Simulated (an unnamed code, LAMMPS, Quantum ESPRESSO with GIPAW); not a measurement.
# From local structure to NMR parameters in Si7B4K2Li2O22

The model is a borosilicate glass of 37 atoms, Si7B4K2Li2O22, relaxed by DFT.

```xyz
37
Lattice="8.0098 0.0436 0.1481 0.0436 7.9971 0.1225 0.1481 0.1225 7.6081" Properties=species:S:1:pos:R:3 pbc="T T T"
Si    0.2972    1.5509    5.9958
Si    6.2295    6.1088    3.9843
Si    6.8867    3.0010    3.7815
Si    0.4091    1.9352    1.3370
Si    3.3531    1.5909    5.3670
Si    5.7789    7.7511    6.5752
Si    2.4708    5.7197    2.0453
B     4.5273    1.5279    2.8981
B     4.8551    7.2298    1.6504
B     0.2393    7.1788    2.4117
B     2.8875    3.0873    1.6294
K     5.4181    4.2480    7.4410
K     1.7477    5.3101    5.9275
Li    3.1989    0.5765    0.5724
Li    3.9249    4.0653    4.0102
O     6.2518    4.4632    4.1757
O     0.9847    6.3558    1.6218
O     4.0507    2.9050    2.3060
O     2.6684    5.3578    3.5666
O     3.4573    6.7921    1.2894
O     2.5315    4.3108    1.1037
O     5.6843    6.9395    0.4260
O     2.0598    1.9850    1.3584
O     5.6261    6.5627    5.4427
O     5.7546    1.8772    3.6837
O     4.4163    0.7485    6.3899
O     7.7493    3.1577    2.3863
O     5.3244    6.3810    2.7151
O     7.7153    6.7557    3.7563
O     1.8386    1.0091    5.9094
O     3.5160    3.1554    5.6316
O     7.9945    0.5342    2.0697
O     7.9772    2.6804    4.9738
O     4.7692    0.6738    1.7651
O     7.2073    0.4072    6.1235
O     0.0632    2.3644    7.4164
O     3.5161    1.0504    3.8389
```

Atoms are numbered through the whole cell, in this order.

| atom | surroundings | further | mean bond (Å) | bridge angle (°) |
| --- | --- | --- | --- | --- |
| Si1 | Q4 | next 4 Si | 1.635 | 141 |
| Si2 | Q4 | next 2 B, 2 Si | 1.630 | 142 |
| Si3 | Q4 | next 1 B, 3 Si | 1.634 | 140 |
| Si4 | Q4 | next 2 B, 2 Si | 1.633 | 136 |
| Si5 | Q3 | next 1 B, 2 Si | 1.658 | 136 |
| Si6 | Q4 | next 1 B, 3 Si | 1.640 | 142 |
| Si7 | Q3 | next 3 B | 1.646 | 126 |

**Question.** What NMR parameters does DFT with PBE give for these sites (GIPAW shieldings, PAW field gradients)?

Shifts follow from reference lines fitted to measured solids with this functional and these files. 29Si: δ = (307.6 − σ) / 1.246, zero at TMS, fitted to 11 measured sites in Al2Si2O5(OH)4, Al2SiO5, BaSiO3, Li2Si2O5, LiAlSi2O6, Mg3Si4O10(OH)2, Na2Si2O5, SiO2 and SrLi2SiO4 and others, with a scatter of 1.4 ppm (standard error over the points kept). Those crystals were relaxed in atoms and cell by the unnamed code on the PAW set used for this model (soft_1). The σ that goes into the line is σ_iso plus the shape term of a spherical sample, 7.6 ppm here. The silicon line rests on four-coordinate oxides alone.

σ_iso holds no macroscopic shape term. These nuclei have spin ½ and no quadrupolar coupling.

```csv
atom,σ_iso (ppm),span (ppm),δ_iso (ppm)
Si1,428.5,41.7,-103.1
Si2,433.8,39.1,-107.4
Si3,427.0,51.2,-101.9
Si4,424.6,28.1,-100.0
Si5,408.6,138.4,-87.1
Si6,426.1,51.1,-101.2
Si7,409.8,140.4,-88.1
```

The mean 29Si shift falls with the number of bridging anions, by 15 ppm per bridge from Q3 to Q4, the order on which Qn assignments rest, though the sites also differ in their next neighbours, which move the shift too. The shares of structural units belong to this one small cell, cooled at 100 K/ps, and are not those of a real glass. The response used a single k-point, (¼, ¼, ¼). In tests on three oxide cells of about 25 atoms that left errors of 1 to 3.5 ppm on Si and Al, under 1 ppm on B, Li and H and 5 to 12 ppm on O (r.m.s., against a shifted 2×2×2 mesh); other nuclei were not tested. Spans missed by up to 10 ppm on Si and Al and by tens of ppm on O, so none are given for anions. The reference line of 29Si has a scatter of 1.4 ppm.

Wall times in the study that this comes from, which may hold more runs than are used here (PBE, K2Li2Si7B4O22, 37 atoms), on shared hosts:

| program | run | k-mesh | cutoff | hardware | wall time |
| --- | --- | --- | --- | --- | --- |
| unnamed code | SCF and fields at the nuclei | 2×2×2 | 420 eV | 4 threads of Arm Neoverse V1 | 22 s |

Each time is that of one step. Some steps read the files of earlier runs, which need not all be listed here.

[Logs are printed without paths, hosts, clocks, repeated set-up lines and the standing remarks that a program may print on its own settings, such as how far it seeks lower states.]

[Hosts, paths, dates, database ids (printed as entryN), source tags and the programs' standing remarks are cut or masked in the printed files.]

[Where a shifted k mesh is named, it is that of the shielding runs; field gradients and relaxations by the unnamed code can have run on the unshifted mesh.]

[This study's Quantum ESPRESSO runs used a patched development version (8.0dev).]
